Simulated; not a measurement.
## Be_i (9-fold void) in Be3N2 (P6_3/mmc): charge-transition levels and formation energies

Wanted: the transition levels of a self-interstitial in Be3N2 (P6_3/mmc), from a cell of 120 host atoms with 1 Be put in.

Program: an electronic-structure code. Level of theory: place-levels on PBEsol runs: charge-transition levels and formation energies with image-charge correction and potential alignment at the atomic sites. Results are calculated unless marked as measured.

### Step 1. The structure

The cell holds 121 atoms: 73 Be and 48 N. Cell: a = 9.829 Å, b = 9.829 Å, c = 9.710 Å, α = 90.0°, β = 90.0°, γ = 120.0°. It derives from Be3N2 (space group P6_3/mmc). Nearest the centre at fractional (0.500, 0.833, 0.836): Be121 at 0.00 Å, N118 at 1.84 Å, Be107 at 1.84 Å, Be48 at 1.84 Å, N60 at 1.84 Å, N89 at 1.84 Å, Be76 at 1.84 Å, Be97 at 1.84 Å.

Known beforehand: the electronic dielectric constant, (4.54, 4.54, 5.47), and the static one, (11.71, 11.71, 32.82), from a response run on this crystal (DFPT, PBEsol) at that run's own cell.

The cell's shortest repeat is 9.7 Å.

### Step 2. Charge states

Levels follow from differences of total energies between charge states, each relaxed by itself.

Each atom starts 0.05 Å or so off its site in a random direction: a symmetric start keeps its symmetry, and would miss off-centre moves and Jahn–Teller distortions. Forces are taken at one point at (¼, ¼, ¼). The cell holds 1 electron more than the neutral one, with a uniform background that keeps it neutral on the whole. The electron count is odd, so at least one spin is unpaired; this run locks the moment at 1 μB.

The sampling was tested on the host first: at the k-points planned (1x1x1 shifted 0.25 0.25 0.25) its energy lies -0.001 eV an atom from the dense-mesh value, under the bound of 0.02 eV set for this test; that bounds the host's error, not the defect's.

One state's input; the others differ in charge, spin, start and seed, and in occupations where the table says so.

qm1_M1.relax/input.yaml

```yaml
crystal:
  lattice:
    - [8.51188336, 4.91433815, 0.0]
    - [-8.51188336, 4.91433815, 0.0]
    - [0.0, 0.0, 9.71005664]
  atoms:
    - { symbol: Be, position: [0.0, 0.33333333, 0.07824696] }
    - { symbol: Be, position: [0.16666667, 0.16666667, 0.07824696] }
    - { symbol: Be, position: [0.33333333, 0.0, 0.07824696] }
    - { symbol: Be, position: [0.0, 0.16666667, 0.57824696] }
    - { symbol: Be, position: [0.16666667, 0.0, 0.57824696] }
    - { symbol: Be, position: [0.33333333, 0.33333333, 0.57824696] }
    - { symbol: Be, position: [0.0, 0.16666667, 0.92175304] }
    - { symbol: Be, position: [0.16666667, 0.0, 0.92175304] }
    - { symbol: Be, position: [0.33333333, 0.33333333, 0.92175304] }
    - { symbol: Be, position: [0.0, 0.33333333, 0.42175304] }
    - { symbol: Be, position: [0.16666667, 0.16666667, 0.42175304] }
    - { symbol: Be, position: [0.33333333, 0.0, 0.42175304] }
    - { symbol: Be, position: [0.0, 0.0, 0.25] }
    - { symbol: Be, position: [0.16666667, 0.33333333, 0.25] }
    - { symbol: Be, position: [0.33333333, 0.16666667, 0.25] }
    - { symbol: Be, position: [0.0, 0.0, 0.75] }
    - { symbol: Be, position: [0.16666667, 0.33333333, 0.75] }
    - { symbol: Be, position: [0.33333333, 0.16666667, 0.75] }
    - { symbol: "N", position: [0.0, 0.0, 0.0] }
    - { symbol: "N", position: [0.16666667, 0.33333333, 0.0] }
    - { symbol: "N", position: [0.33333333, 0.16666667, 0.0] }
    - { symbol: "N", position: [0.0, 0.0, 0.5] }
    - { symbol: "N", position: [0.16666667, 0.33333333, 0.5] }
    - { symbol: "N", position: [0.33333333, 0.16666667, 0.5] }
    - { symbol: "N", position: [0.0, 0.33333333, 0.25] }
    - { symbol: "N", position: [0.16666667, 0.16666667, 0.25] }
    - { symbol: "N", position: [0.33333333, 0.0, 0.25] }
    - { symbol: "N", position: [0.0, 0.16666667, 0.75] }
    - { symbol: "N", position: [0.16666667, 0.0, 0.75] }
    - { symbol: "N", position: [0.33333333, 0.33333333, 0.75] }
    - { symbol: Be, position: [0.0, 0.83333333, 0.07824696] }
    - { symbol: Be, position: [0.16666667, 0.66666667, 0.07824696] }
    - { symbol: Be, position: [0.33333333, 0.5, 0.07824696] }
    - { symbol: Be, position: [0.0, 0.66666667, 0.57824696] }
    - { symbol: Be, position: [0.16666667, 0.5, 0.57824696] }
    - { symbol: Be, position: [0.33333333, 0.83333333, 0.57824696] }
    - { symbol: Be, position: [0.0, 0.66666667, 0.92175304] }
    - { symbol: Be, position: [0.16666667, 0.5, 0.92175304] }
    - { symbol: Be, position: [0.33333333, 0.83333333, 0.92175304] }
    - { symbol: Be, position: [0.0, 0.83333333, 0.42175304] }
    - { symbol: Be, position: [0.16666667, 0.66666667, 0.42175304] }
    - { symbol: Be, position: [0.33333333, 0.5, 0.42175304] }
    - { symbol: Be, position: [0.0, 0.5, 0.25] }
    - { symbol: Be, position: [0.16666667, 0.83333333, 0.25] }
    - { symbol: Be, position: [0.33333333, 0.66666667, 0.25] }
    - { symbol: Be, position: [0.0, 0.5, 0.75] }
    - { symbol: Be, position: [0.16666667, 0.83333333, 0.75] }
    - { symbol: Be, position: [0.33333333, 0.66666667, 0.75] }
    - { symbol: "N", position: [0.0, 0.5, 0.0] }
    - { symbol: "N", position: [0.16666667, 0.83333333, 0.0] }
    - { symbol: "N", position: [0.33333333, 0.66666667, 0.0] }
    - { symbol: "N", position: [0.0, 0.5, 0.5] }
    - { symbol: "N", position: [0.16666667, 0.83333333, 0.5] }
    - { symbol: "N", position: [0.33333333, 0.66666667, 0.5] }
    - { symbol: "N", position: [0.0, 0.83333333, 0.25] }
    - { symbol: "N", position: [0.16666667, 0.66666667, 0.25] }
    - { symbol: "N", position: [0.33333333, 0.5, 0.25] }
    - { symbol: "N", position: [0.0, 0.66666667, 0.75] }
    - { symbol: "N", position: [0.16666667, 0.5, 0.75] }
    - { symbol: "N", position: [0.33333333, 0.83333333, 0.75] }
    - { symbol: Be, position: [0.5, 0.33333333, 0.07824696] }
    - { symbol: Be, position: [0.66666667, 0.16666667, 0.07824696] }
    - { symbol: Be, position: [0.83333333, 0.0, 0.07824696] }
    - { symbol: Be, position: [0.5, 0.16666667, 0.57824696] }
    - { symbol: Be, position: [0.66666667, 0.0, 0.57824696] }
    - { symbol: Be, position: [0.83333333, 0.33333333, 0.57824696] }
    - { symbol: Be, position: [0.5, 0.16666667, 0.92175304] }
    - { symbol: Be, position: [0.66666667, 0.0, 0.92175304] }
    - { symbol: Be, position: [0.83333333, 0.33333333, 0.92175304] }
    - { symbol: Be, position: [0.5, 0.33333333, 0.42175304] }
    - { symbol: Be, position: [0.66666667, 0.16666667, 0.42175304] }
    - { symbol: Be, position: [0.83333333, 0.0, 0.42175304] }
    - { symbol: Be, position: [0.5, 0.0, 0.25] }
    - { symbol: Be, position: [0.66666667, 0.33333333, 0.25] }
    - { symbol: Be, position: [0.83333333, 0.16666667, 0.25] }
    - { symbol: Be, position: [0.5, 0.0, 0.75] }
    - { symbol: Be, position: [0.66666667, 0.33333333, 0.75] }
    - { symbol: Be, position: [0.83333333, 0.16666667, 0.75] }
    - { symbol: "N", position: [0.5, 0.0, 0.0] }
    - { symbol: "N", position: [0.66666667, 0.33333333, 0.0] }
    - { symbol: "N", position: [0.83333333, 0.16666667, 0.0] }
    - { symbol: "N", position: [0.5, 0.0, 0.5] }
    - { symbol: "N", position: [0.66666667, 0.33333333, 0.5] }
    - { symbol: "N", position: [0.83333333, 0.16666667, 0.5] }
    - { symbol: "N", position: [0.5, 0.33333333, 0.25] }
    - { symbol: "N", position: [0.66666667, 0.16666667, 0.25] }
    - { symbol: "N", position: [0.83333333, 0.0, 0.25] }
    - { symbol: "N", position: [0.5, 0.16666667, 0.75] }
    - { symbol: "N", position: [0.66666667, 0.0, 0.75] }
    - { symbol: "N", position: [0.83333333, 0.33333333, 0.75] }
    - { symbol: Be, position: [0.5, 0.83333333, 0.07824696] }
    - { symbol: Be, position: [0.66666667, 0.66666667, 0.07824696] }
    - { symbol: Be, position: [0.83333333, 0.5, 0.07824696] }
    - { symbol: Be, position: [0.5, 0.66666667, 0.57824696] }
    - { symbol: Be, position: [0.66666667, 0.5, 0.57824696] }
    - { symbol: Be, position: [0.83333333, 0.83333333, 0.57824696] }
    - { symbol: Be, position: [0.5, 0.66666667, 0.92175304] }
    - { symbol: Be, position: [0.66666667, 0.5, 0.92175304] }
    - { symbol: Be, position: [0.83333333, 0.83333333, 0.92175304] }
    - { symbol: Be, position: [0.5, 0.83333333, 0.42175304] }
    - { symbol: Be, position: [0.66666667, 0.66666667, 0.42175304] }
    - { symbol: Be, position: [0.83333333, 0.5, 0.42175304] }
    - { symbol: Be, position: [0.5, 0.5, 0.25] }
    - { symbol: Be, position: [0.66666667, 0.83333333, 0.25] }
    - { symbol: Be, position: [0.83333333, 0.66666667, 0.25] }
    - { symbol: Be, position: [0.5, 0.5, 0.75] }
    - { symbol: Be, position: [0.66666667, 0.83333333, 0.75] }
    - { symbol: Be, position: [0.83333333, 0.66666667, 0.75] }
    - { symbol: "N", position: [0.5, 0.5, 0.0] }
    - { symbol: "N", position: [0.66666667, 0.83333333, 0.0] }
    - { symbol: "N", position: [0.83333333, 0.66666667, 0.0] }
    - { symbol: "N", position: [0.5, 0.5, 0.5] }
    - { symbol: "N", position: [0.66666667, 0.83333333, 0.5] }
    - { symbol: "N", position: [0.83333333, 0.66666667, 0.5] }
    - { symbol: "N", position: [0.5, 0.83333333, 0.25] }
    - { symbol: "N", position: [0.66666667, 0.66666667, 0.25] }
    - { symbol: "N", position: [0.83333333, 0.5, 0.25] }
    - { symbol: "N", position: [0.5, 0.66666667, 0.75] }
    - { symbol: "N", position: [0.66666667, 0.5, 0.75] }
    - { symbol: "N", position: [0.83333333, 0.83333333, 0.75] }
    - { symbol: Be, position: [0.5, 0.833333, 0.835757] }
  host:
    repeats: [2, 2, 1]
    atoms:
      - { symbol: Be, position: [0.0, 0.66666667, 0.07824696] }
      - { symbol: Be, position: [0.33333333, 0.33333333, 0.07824696] }
      # ... 28 more atoms of the perfect host
total_charge: -1
basis:
  ecutwfc: 420
  xc_grid: 2
hamiltonian:
  xc: pbesol
kpoints:
  mp_grid: { grid: [1, 1, 1], shift: [0.25, 0.25, 0.25] }
magnetization:
  spin_polarized: true
  initial_magnetization: 1
  spin_locking: { lock_magnetization: hard }
scf:
  occupations: { method: fixed }
  max_iter: 80
output:
  forces: true
  charged_corrections:
    epsilon: [4.54, 4.54, 5.47]
    static_epsilon: [11.71, 11.71, 32.82]
    defect_position: [0.5, 0.833333, 0.835757]
relax:
  f_tol: 0.02
  max_steps: 80
  random_displacement: { amplitude: 0.05, seed: 5309 }
checkpoint:
  write: "../qm1_M1.relax.run"
  compress: false
  write_wavefunctions: true
  write_every: 100000
```

Launch:

```bash
dft run input.yaml --threads 4 --pin off --max-ram 7536MiB --backend cpu --events-out ev --progress --plain --runs-dir out
```

Defect states can disperse in a cell of this size, so the energy is taken again at a 2×2×2 shifted mesh, on the relaxed structure.

The run of this state that the levels use, under PBEsol:

qm1_M1.point/input.yaml

```yaml
crystal:
  checkpoint: "../qm1_M1.relax.run"
  host: checkpoint
total_charge: -1
basis:
  ecutwfc: 420
  xc_grid: 2
hamiltonian:
  xc: pbesol
kpoints:
  mp_grid: { grid: [2, 2, 2], shift: [0.5, 0.5, 0.5] }
magnetization:
  spin_polarized: true
  initial_magnetization: 1
  spin_locking: { lock_magnetization: hard }
scf:
  occupations: { method: fermi_dirac, width: 0.01 }
  max_iter: 80
output:
  forces: true
  eigenvalues: true
  charged_corrections:
    epsilon: [4.54, 4.54, 5.47]
    static_epsilon: [11.71, 11.71, 32.82]
    defect_position: [0.5, 0.833333, 0.835757]
  eigenstates: { localisation: true }
  populations: true
  efg: {}
checkpoint:
  read: "../qm1_M1.relax.run"
  write: "../qm1_M1.point.run"
  compress: false
  write_wavefunctions: false
  write_every: 100000
```

Relaxations under PBEsol at one point at (¼, ¼, ¼); times on 4 threads of Arm Neoverse V1, shared host:

```tsv
charge	moment (μB)	occupations	outcome	steps	largest displacement against the far atoms (Å)	time
−1	1	fixed	converged	13	0.60	5.4 min
0	0	fixed	converged	15	0.60	3.1 min
+1	1	fixed	converged	8	0.45	3.4 min
+2	0	fixed	converged	6	0.42	79 s
```

Single points under PBEsol at a 2×2×2 shifted mesh; times on 4 threads of Arm Neoverse V1, shared host:

```tsv
charge	moment (μB)	occupations	outcome	time
−1	1	fermi-dirac	converged	4.6 min
0	0	fermi-dirac	converged	2 min
+1	1	fermi-dirac	converged	4.5 min
+2	0	fermi-dirac	converged	2.1 min
```

Distances (Å) from Be121 to the nearest atoms after relaxation with PBEsol:

```tsv
charge	moment (μB)	1.	2.	3.	4.	5.	6.
−1	1	N 1.63	N 1.63	N 1.63	Be 1.89	Be 1.89	Be 1.89
0	0	N 1.63	N 1.63	N 1.63	Be 1.89	Be 1.89	Be 1.89
+1	1	N 1.63	N 1.63	N 1.63	Be 1.95	Be 1.95	Be 1.95
+2	0	N 1.62	N 1.62	N 1.62	Be 1.97	Be 1.97	Be 1.97
```

(Part 1 of 2 ends here.)

[Logs are printed without paths, hosts, clocks, repeated set-up lines and the standing remarks that a program may print on its own settings, such as how far it seeks lower states.]

[Hosts, paths, dates, database ids (printed as entryN), source tags and the programs' standing remarks are cut or masked in the printed files.]

[Where a table of states has a column of steps, it counts the stored structures, which are thinned; the runs took as many ionic steps or more.]

[A defect's name tells the site on which it was built; relaxed atoms can leave that site.]

[For some hosts the program warned that the k-mesh of the response run may be too coarse for force constants and the static dielectric constant; such warnings are not shown here.]
